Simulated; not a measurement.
# 1T-BiTeBr monolayer in a perpendicular field, part 2 of 2

Wanted: the out-of-plane response of the 1T-BiTeBr monolayer. A positive field points along +c.

Plane-wave DFT, PBE-D3(BJ), built-in PAW.

So far. Step 2 (Relaxation): The lattice constant a goes from 4.296 to 4.270 Å.

## (3) Atoms held, field 0

A sawtooth potential applies the field, turning back in the middle of the vacuum. With the dipole correction the typed value is the field outside the slab. The induced dipole is small, so the SCF threshold is tight.

The cell differs from the one that the last finished run ended in (c 37.211 → 21.610 Å).

input.yaml

```yaml
crystal:
  lattice:
    - [4.2704679445, 0.0, 0.0]
    - [-2.1352339722, 3.6983337259, 0.0]
    - [0.0, 0.0, 21.6100152315]
  atoms:
    - { symbol: Br, position: [0.6666666667, 0.3333333333, 0.4164735612] }
    - { symbol: Bi, position: [0.0, 0.0, 0.5014730871] }
    - { symbol: Te, position: [0.3333333333, 0.6666666667, 0.5835264388] }
kpoints:
  mp_grid: { grid: [12, 12, 1] }
  band_path:
    path: [[0, 0, 0], [0.5, 0, 0], [0.33333333, 0.33333333, 0], [0, 0, 0]]
    npoints: 16
hamiltonian:
  xc: pbe
  dispersion: d3bj
scf:
  occupations: { method: fermi_dirac, width: 0.02585 }
  convergence: { dr2_threshold: 1.0e-10 }
efield:
  axis: 3
  dipole_correction: true
  ramp_position: 0.97
  ramp_width: 0.06
  amplitude: 0
output:
  dos: { projected: true, e_range: [-6, 5] }
  write_potential: true
  write_density: true
  volumetric_format: npy
  elf: true
```

Started as:

```bash
> dft run input.yaml --threads 2 --pin off --max-ram 3072MiB --backend cpu --events-out ev --progress --plain --runs-dir out
```

Numbers of over 12 decimals in the logs are rounded to 6 here.

Log:

```text
[...]
Crystal: 3 atoms, lattice volume = 341.300 Å³
Basis set: ecut = 420 eV, 6643 PW (Γ)
Bands: 23, of which v1, the nominal top of the filled ones, is band 19 counted from 1 (18 counted from 0)
Symmetry: 6 space group operations
[...]
k-points: 19 of 144 (time reversal used)
[...]
SCF iter   1: F=—  HF=-22161.931942 eV  |F-HF|=—  |Δ(HF+E_count)|=         —  Δρ=1.48e-3  dr2=1.09e-1  ethr=1.77e-3  p=0.113 e·Å  D=5.98e-2 V/Å  ΔV_dip=-1.29 eV  dr2_dipole=3.52e-2  V_vac-E_F(+/−)=4.55/5.84 eV  ⟨swp⟩=10.4  Hψ=2752  notcnv=0
efield: sawtooth ramp at fractional position 0.9700 (set: `efield.ramp_position`, or a place that a band, a saddle search or an elastic batch's reference lends), width 0.0600; the density the first Hamiltonian is built on has a dipole p = 0.113 e·Å; the dipole correction subtracts the counter field D = 5.98e-2 V/Å, which shifts the + side's vacuum level by -1.29 eV against the − side's; the planar-averaged density in the ramp window peaks in size at 4.0e-6 e/Å³
[...]
SCF iter   2: F=—  HF=-22161.976435 eV  |F-HF|=—  |Δ(HF+E_count)|=   4.45e-2  Δρ=3.74e-3  dr2=5.01e-1  ethr=2.88e-4  p=0.016 e·Å  D=8.61e-3 V/Å  ΔV_dip=-0.19 eV  dr2_dipole=1.27e-1  V_vac-E_F(+/−)=5.12/5.30 eV  ⟨swp⟩=4.4  Hψ=1092  notcnv=0  recentre
[...]
SCF iter  10: F=-22161.922651 eV  HF=-22161.922651 eV  |F-HF|=6.18e-11  |Δ(HF+E_count)|=  8.37e-11  Δρ=9.99e-8  dr2=9.81e-11  ethr=1.00e-12  p=0.069 e·Å  D=3.66e-2 V/Å  ΔV_dip=-0.79 eV  dr2_dipole=8.10e-12  V_vac-E_F(+/−)=4.82/5.61 eV  ⟨swp⟩=1.9  Hψ=1359  notcnv=0
SCF 1 converged in 10 iterations: F = -22161.922651 eV  dr2 = 9.81e-11
[...]
NSCF: frozen V_eff on 49 k-points
efield: sawtooth ramp at fractional position 0.9700 (kept from the solve that this one continues, or follows in the run), width 0.0600; the density the first Hamiltonian is built on has a dipole p = 0.069 e·Å; the dipole correction subtracts the counter field D = 3.66e-2 V/Å, which shifts the + side's vacuum level by -0.79 eV against the − side's; the planar-averaged density in the ramp window peaks in size at 2.5e-6 e/Å³
[...]
SCF converged after 10 iterations
Free energy (F): -22161.922651 eV
[...]
Internal energy: -22161.922651 eV  (E = F + TS)
E sigma→0 (E₀):  -22161.922651 eV
Fermi energy:    -1.533639 eV
Dipole field:    D = 0.036601 V/Å  (p = 0.069034 e·Å, saw-weighted, corrected)
Work function:   Φ+ = 4.8190 eV   Φ− = 5.6100 eV
Levels:          The Fermi level and band energies are counted from a zero that moves with the ramp; work functions are not
[...]
--- Band table (eV; the first three rows and the last of 19) ---
  k-point 0: bands = [... 15 lower, -3.9344, -2.8329, -2.5811, -2.5811, -0.6945, 0.2243, 0.2243, 2.8017]
  k-point 1: bands = [... 15 lower, -4.0021, -3.1209, -2.6428, -2.5122, -0.3481, 0.2032, 0.3360, 2.8955]
  k-point 2: bands = [... 15 lower, -4.1792, -3.5116, -2.7848, -2.4645, -0.2042, 0.5909, 0.6945, 3.1078]
  k-point 18: bands = [... 15 lower, -5.4784, -3.7604, -3.4335, -2.9055, 0.5210, 1.3501, 1.6091, 4.7915]
```

Wall time 14 s (2 threads of Arm Neoverse V2, shared host); peak memory 0.6 GiB.

Reading the cycles: dr2 is the Hartree energy of the density residual (eV), the measure of convergence; HF is the Harris–Foulkes estimate of the energy, which meets the free energy F at convergence.

Numbers from this step:

- gap on the k-mesh: 1.738 eV
- dipole along the normal: 0.06903 e·Å
- gap along the path: 1.731 eV
- smallest direct gap along the path: 1.887 eV
- step between the vacuum levels: -0.7909 eV
- ionisation energy, upper face: 5.711 eV
- electron affinity, upper face: 3.980 eV
- ionisation energy, lower face: 6.502 eV
- gap, the smaller of path and mesh: 1.731 eV

Running mean over a fixed 2.7 Å (it still follows the layers) of the planar mean; the ramp of the sawtooth is left out. The electron's electrostatic potential energy less the Fermi level by z:

z (Å), electron's electrostatic potential energy less the Fermi level (eV) and a bar from the least value:
```
     2.88       5.61 ##############################
     3.31       5.61 ##############################
     3.75       5.61 ##############################
     4.18       5.61 ##############################
     4.61       5.61 ##############################
     5.04       5.61 ##############################
     5.47       5.61 ##############################
     5.91       5.59 ##############################
     6.34       5.54 ##############################
     6.77       5.35 #############################
     7.20       4.55 ###########################
     7.64       2.91 #######################
     8.07       1.16 ###################
     8.50      -0.04 ################
     8.93      -1.35 ############
     9.36      -3.56 #######
     9.80      -5.71 #
    10.23      -6.24 
    10.66      -5.87 #
    10.95      -5.64 ##
    11.38      -5.28 ##
    11.81      -4.50 ####
    12.25      -2.77 #########
    12.68      -0.64 ##############
    13.11       0.85 ##################
    13.54       2.07 #####################
    13.97       2.81 #######################
    14.41       3.45 #########################
    14.84       4.28 ###########################
    15.27       4.66 ############################
    15.70       4.77 ############################
    16.14       4.81 ############################
    16.57       4.81 ############################
    17.00       4.82 ############################
    17.43       4.82 ############################
    17.86       4.82 ############################
    18.30       4.82 ############################
    18.73       4.82 ############################
```

The density of states has structure finer than the step of the table below, so its rows give means over 0.25 eV, whole bins alone (the curve runs from -6 to 2.82 eV). Peaks (eV: height): -2.140: 9.23, -2.060: 14.0, -1.810: 6.16, -1.340: 9.47, -0.930: 6.87, 2.080: 13.0, 2.460: 13.9.

Density of states against energy, zero at the Fermi level of the run, which the smearing sets inside the gap; means over each step:

energy (eV), density of states (states/eV a cell) and a bar:
```
    -5.00        0.0 
    -4.75        0.4 ##
    -4.50        2.4 ##############
    -4.25        2.1 ############
    -4.00        2.5 ##############
    -3.75        2.7 ################
    -3.50        4.2 ########################
    -3.25        4.0 #######################
    -3.00        2.5 ##############
    -2.75        2.2 #############
    -2.50        1.1 ######
    -2.25        3.4 ###################
    -2.00        5.3 ##############################
    -1.75        4.9 ############################
    -1.50        3.8 ######################
    -1.25        4.3 ########################
    -1.00        2.8 ################
    -0.75        0.0 
    -0.50        0.0 
    -0.25        0.0 
     0.00        0.0 
     0.25        0.0 
     0.50        0.0 
     0.75        0.0 
     1.00        0.1 #
     1.25        0.5 ###
     1.50        1.6 #########
     1.75        3.0 #################
     2.00        4.5 ##########################
     2.25        2.3 #############
     2.50        4.7 ###########################
```

Projected DOS per atom over height of the atomic layer and energy from the Fermi level. Layers: Br Bi Te from below.

Ten even steps from '0' (0.00 states/eV) to '9' (2.62 states/eV), each cell a mean:
```
295
173
162
021
000
000
000
000
000
214
428
619
707
400
621
842
432
332
221
000
000
000
```
Columns: height of the atomic layer (Å) from 9 to 12.6; rows upwards: energy from the Fermi level (eV) from -5.96 to 2.77.

Electronic bands along the path, in eV, zero at the Fermi level of the run, which the smearing sets inside the gap:

| point | band 16 | band 17 | band 18 | band 19 | band 20 | band 21 | band 22 | band 23 |
| --- | --- | --- | --- | --- | --- | --- | --- | --- |
| Γ | -2.40 | -1.30 | -1.05 | -1.05 | 0.84 | 1.76 | 1.76 | 4.34 |
| halfway | -2.87 | -2.07 | -1.41 | -1.15 | 1.42 | 2.38 | 2.71 | 4.83 |
| M | -3.26 | -2.16 | -1.70 | -1.65 | 1.70 | 2.64 | 2.68 | 4.48 |
| halfway | -3.52 | -2.15 | -1.93 | -1.40 | 2.23 | 2.45 | 2.89 | 5.00 |
| K | -3.94 | -2.23 | -1.90 | -1.37 | 2.05 | 2.88 | 3.14 | 6.33 |
| halfway | -2.85 | -2.06 | -1.78 | -0.99 | 1.94 | 2.14 | 2.81 | 5.02 |
| Γ | -2.40 | -1.30 | -1.05 | -1.05 | 0.84 | 1.76 | 1.76 | 4.34 |

The electronic bands as a text plot (rows in eV, shown from -4.7 to 4.3 only):

```
    4.1 |+                                                      +
    3.8 |
    3.4 |
    3.0 |                         ++++++++++++++++++
    2.6 |        +++++++++++++++++  +++     +++++   +++++
    2.3 |      ++++++           +++++++          +++++   +++
    1.9 |++++++               ++++     +++++++++++++++++++  +++++
    1.5 |       ++++++++++++++                           ++++
    1.1 |  +++++                                             ++
    0.8 |++                                                    ++
    0.4 |
    0.0 |
   -0.4 |
   -0.7 |    ***                                       *****
   -1.1 |************                        **********   *******
   -1.5 | ***    ****************************          ***   ***
   -1.9 |    ******  ***  ***********************************
   -2.2 |**        **   ****************************           **
   -2.6 |**********                                   ***********
   -3.0 |   *************                        *****   ****
   -3.4 |       *    ***************         ****     ****
   -3.8 |        ***             ******** ***    ******
   -4.1 |           **               ***************
   -4.5 |             **********************
         Γ                   M           K                      Γ
```

ELF in the ca plane at fractional y = 0.000, with atoms of Bi within 0.2 Å of it. It is the smooth field of the valence electrons, not physical close to the nuclei.

Ten even steps from '0' (0.00) to '9' (0.77), each cell a mean:
```
00000000000000000000146411353110000000000000
00000000000000000000135554543221100000000000
00000000000000001233223455445555421000000000
00000000000000013578742223457888753100000000
00000000000000125799974111468889875210000000
00000000000000125799985101467889975210000000
00000000000000024689863112467888864200000000
00000000000000012456532344446776542000000000
00000000000000000111124555544443210000000000
00000000000000000000135532443211000000000000
00000000000000000000246322353100000000000000
```
Columns run along c (16.0 Å, from fractional 0.09 to 0.83 of the cell), rows up along a (4.3 Å). Atoms in or near the plane, at fractional coordinates: Bi at (0.50, 0.00).

Electrostatic potential energy in the ca plane at fractional y = 0.000, with atoms of Bi within 0.2 Å of it. With pseudopotentials it is smooth inside the atoms' cores, unlike the true potential.

Ten even steps from '0' (-39 eV) to '9' (4 eV), each cell a mean:
```
99999999999999999999974000037899999999999999
99999999999999999999986200268999999999999999
99999999999999999999998755688999999999999999
99999999999999999999999888888889999999999999
99999999999999999999999999998888999999999999
99999999999999999999999999988888999999999999
99999999999999999999999998988888999999999999
99999999999999999999998877888999999999999999
99999999999999999999987522478999999999999999
99999999999999999999985000047999999999999999
99999999999999999999973000027899999999999999
```
Columns run along c (16.0 Å, from fractional 0.09 to 0.83 of the cell; values clipped at the 3rd and 97th percentile), rows up along a (4.3 Å). Atoms in or near the plane, at fractional coordinates: Bi at (0.50, 0.00).

Valence density in the ca plane at fractional y = 0.000, with atoms of Bi within 0.2 Å of it. It is the smooth field of the valence electrons, not physical close to the nuclei.

Ten steps, logarithmic in the rise over the least value, from '0' (0.0 e/Å³) to '9' (7.4 e/Å³), each cell a mean:
```
00000000000000012579986311000000000000000000
00000000000000012357764211000000000000000000
00000000000001111234433221110000000000000000
00000000000011222222222222210000000000000000
00000000000012232211112233211000000000000000
00000000000012332211112333221000000000000000
00000000000012222211122232211000000000000000
00000000000001122223332222110000000000000000
00000000000000112345653221100000000000000000
00000000000000012478975311000000000000000000
00000000000000012589996311000000000000000000
```
Columns run along c (16.0 Å, from fractional 0.17 to 0.91 of the cell), rows up along a (4.3 Å). Atoms in or near the plane, at fractional coordinates: Bi at (0.50, 0.00).

The gap is 1.73 eV, with the valence edge 5.71 eV and the conduction edge 3.98 eV under the upper vacuum level. Spin-orbit coupling, left out in this run, matters for the bands of elements this heavy.

## (4) Single point, field 0.1 V/Å

Changes to input.yaml since step 3:

```diff
@@ -25,5 +25,4 @@
   ramp_width: 0.06
-  amplitude: 0
+  amplitude: 0.1
 output:
-  dos: { projected: true, e_range: [-6, 5] }
   write_potential: true
@@ -31,2 +30 @@
   volumetric_format: npy
-  elf: true
```

Log:

```text
[...]
Crystal: 3 atoms, lattice volume = 341.300 Å³
Basis set: ecut = 420 eV, 6643 PW (Γ)
Bands: 23, of which v1, the nominal top of the filled ones, is band 19 counted from 1 (18 counted from 0)
Symmetry: 6 space group operations
[...]
k-points: 19 of 144 (time reversal used)
[...]
--- Band table (eV; the first three rows and the last of 19) ---
  k-point 0: bands = [... 15 lower, -3.9306, -2.8046, -2.5610, -2.5610, -0.6792, 0.2424, 0.2424, 3.0181]
  k-point 1: bands = [... 15 lower, -3.9977, -3.0965, -2.6234, -2.4921, -0.3317, 0.2220, 0.3542, 3.1234]
  k-point 2: bands = [... 15 lower, -4.1734, -3.4912, -2.7669, -2.4454, -0.1870, 0.6093, 0.7148, 3.3179]
  k-point 18: bands = [... 15 lower, -5.4677, -3.7526, -3.4150, -2.8916, 0.5407, 1.3725, 1.6301, 4.8405]
[key lines of the parts left out:]
SCF converged after 11 iterations
Free energy (F): -22161.932005 eV
Fermi energy:    -1.516444 eV
Dipole field:    D = 0.062579 V/Å  (p = 0.118032 e·Å, saw-weighted, corrected)
```

The job ended after 14 s (2 threads; peak memory 0.56 GiB; 28 s of CPU time).

The dipole is 0.118 e·Å, 0.0490 e·Å from its value without field, and the gap 1.727 eV.

## (5) Atoms held, field -0.1 V/Å

Changes to input.yaml since step 4:

```diff
@@ -25,3 +25,3 @@
   ramp_width: 0.06
-  amplitude: 0.1
+  amplitude: -0.1
 output:
```

Log:

```text
[...]
Crystal: 3 atoms, lattice volume = 341.300 Å³
Basis set: ecut = 420 eV, 6643 PW (Γ)
Bands: 23, of which v1, the nominal top of the filled ones, is band 19 counted from 1 (18 counted from 0)
Symmetry: 6 space group operations
[...]
k-points: 19 of 144 (time reversal used)
[...]
--- Band table (eV; the first three rows and the last of 19) ---
  k-point 0: bands = [... 15 lower, -3.9392, -2.8620, -2.6020, -2.6020, -0.7109, 0.2052, 0.2052, 2.5435]
  k-point 1: bands = [... 15 lower, -4.0075, -3.1463, -2.6631, -2.5332, -0.3654, 0.1835, 0.3169, 2.6333]
  k-point 2: bands = [... 15 lower, -4.1860, -3.5328, -2.8036, -2.4843, -0.2226, 0.5716, 0.6730, 2.8576]
  k-point 18: bands = [... 15 lower, -5.4902, -3.7690, -3.4528, -2.9202, 0.5004, 1.3265, 1.5871, 4.7350]
[key lines of the parts left out:]
SCF converged after 12 iterations
Free energy (F): -22161.918201 eV
Fermi energy:    -1.551744 eV
Dipole field:    D = 0.010585 V/Å  (p = 0.019966 e·Å, saw-weighted, corrected)
```

Elapsed: 15 s, on 2 threads; peak memory 0.57 GiB.

The dipole is 0.0200 e·Å, -0.0491 e·Å from its value without field, and the gap 1.734 eV.

## (6) Response, atoms held

This step: plane-wave DFT, PBE-D3(BJ), built-in PAW; response to a field along the normal, atoms held.

The dipoles give the slope, and the difference of two potentials shows where the field is screened.

This step gave:

```
equivalent conductor thickness p/(ε₀AE) : 5.618 Å
distance between the outer atoms        : 3.610 Å
```

Table of dipole of the cell by applied field:

| applied field (V/Å) | dipole of the cell (e·Å) |
| --- | --- |
| -0.1000 | 0.0200 |
| 0.0000 | 0.0690 |
| 0.1000 | 0.118 |

Local field over the applied field, running mean. From the potentials at -0.1 and 0.1 V/Å; running mean over 2.5 Å. Table of local field over applied field by z:

| z (Å) | local field over applied field |
| --- | --- |
| 4.5 | 0.999 |
| 5.0 | 0.998 |
| 5.5 | 0.993 |
| 6.0 | 0.979 |
| 6.5 | 0.940 |
| 7.0 | 0.852 |
| 7.5 | 0.714 |
| 8.0 | 0.551 |
| 8.5 | 0.383 |
| 9.0 | 0.238 |
| 9.5 | 0.141 |
| 10.0 | 0.0906 |
| 10.5 | 0.0569 |
| 11.0 | 0.0373 |
| 11.5 | 0.0287 |
| 12.0 | 0.0382 |
| 12.5 | 0.0925 |
| 13.0 | 0.214 |
| 13.5 | 0.378 |
| 14.0 | 0.556 |
| 14.5 | 0.724 |
| 15.0 | 0.859 |
| 15.5 | 0.939 |
| 16.0 | 0.976 |
| 16.5 | 0.991 |
| 17.0 | 0.997 |
| 17.5 | 0.999 |

Electrons, planar mean, per unit field. Table of induced electron density by z:

| z (Å) | induced electron density (e/Å³ per V/Å) |
| --- | --- |
| 4.5 | 2.1e-6 |
| 5.0 | 7.8e-6 |
| 5.5 | 2.7e-5 |
| 6.0 | 9.1e-5 |
| 6.5 | 2.8e-4 |
| 7.0 | 8.1e-4 |
| 7.5 | 0.00198 |
| 8.0 | 0.00329 |
| 8.5 | 0.00226 |
| 9.0 | 0.00101 |
| 9.5 | 5.1e-4 |
| 10.0 | -1.5e-4 |
| 10.5 | 3.3e-5 |
| 11.0 | 7.8e-4 |
| 11.5 | 3.9e-4 |
| 12.0 | -3.7e-4 |
| 12.5 | -6.7e-4 |
| 13.0 | -0.00140 |
| 13.5 | -0.00288 |
| 14.0 | -0.00305 |
| 14.5 | -0.00175 |
| 15.0 | -7.7e-4 |
| 15.5 | -3.0e-4 |
| 16.0 | -1.1e-4 |
| 16.5 | -3.9e-5 |
| 17.0 | -1.3e-5 |
| 17.5 | -4.1e-6 |

The smaller of the gaps on the path and on the k-mesh, counted as 0 under 0.03 eV. The gap by applied field:

| applied field (V/Å) | gap (eV) |
| --- | --- |
| -0.1000 | 1.73 |
| 0.0000 | 1.73 |
| 0.1000 | 1.73 |

By hand: between -0.1 and 0.1 V/Å the dipole changes by 0.09807 e·Å, a slope of 0.4903 e·Å²/V. A perfect conductor of thickness t has p = ε₀AEt, so t = 180.95 × 0.4903 / 15.794 = 5.62 Å (e/ε₀ = 180.95 V·Å, A in Å²).

The induced dipole is that of a conductor 5.62 Å thick.

## (7) Outcome

```yaml
gap_without_field: 1.73 eV
ionisation_energy_upper_face: 5.71 eV
electron_affinity_upper_face: 3.98 eV
step_between_the_vacuum_levels: -0.791 eV
equivalent_conductor_thickness_atoms_held: 5.62 Å
```

The induced dipole equals that of a perfect conductor 5.62 Å thick, while the outer atoms lie 3.61 Å apart; an out-of-plane ε follows only once a thickness t is chosen, by 1 − 1/ε = 5.62 Å / t. The two faces differ: the vacuum level above lies 0.79 eV lower than the one below. The gap stays within 0.01 eV of 1.73 eV over the fields run, up to 0.1 V/Å in size. Semilocal functionals give gaps that are too small, and excitons are not included. Spin-orbit coupling is left out, which matters for the bands of elements this heavy.

[Logs are printed without paths, hosts, clocks, repeated set-up lines and the standing remarks that a program may print on its own settings, such as how far it seeks lower states.]

[Hosts, paths, dates, database ids (printed as entryN), source tags and the programs' standing remarks are cut or masked in the printed files.]

[Maps of the electrostatic potential energy from the program leave out the sawtooth potential of an applied field or a dipole correction, so their vacuum need not be flat; planar profiles and work functions include it.]
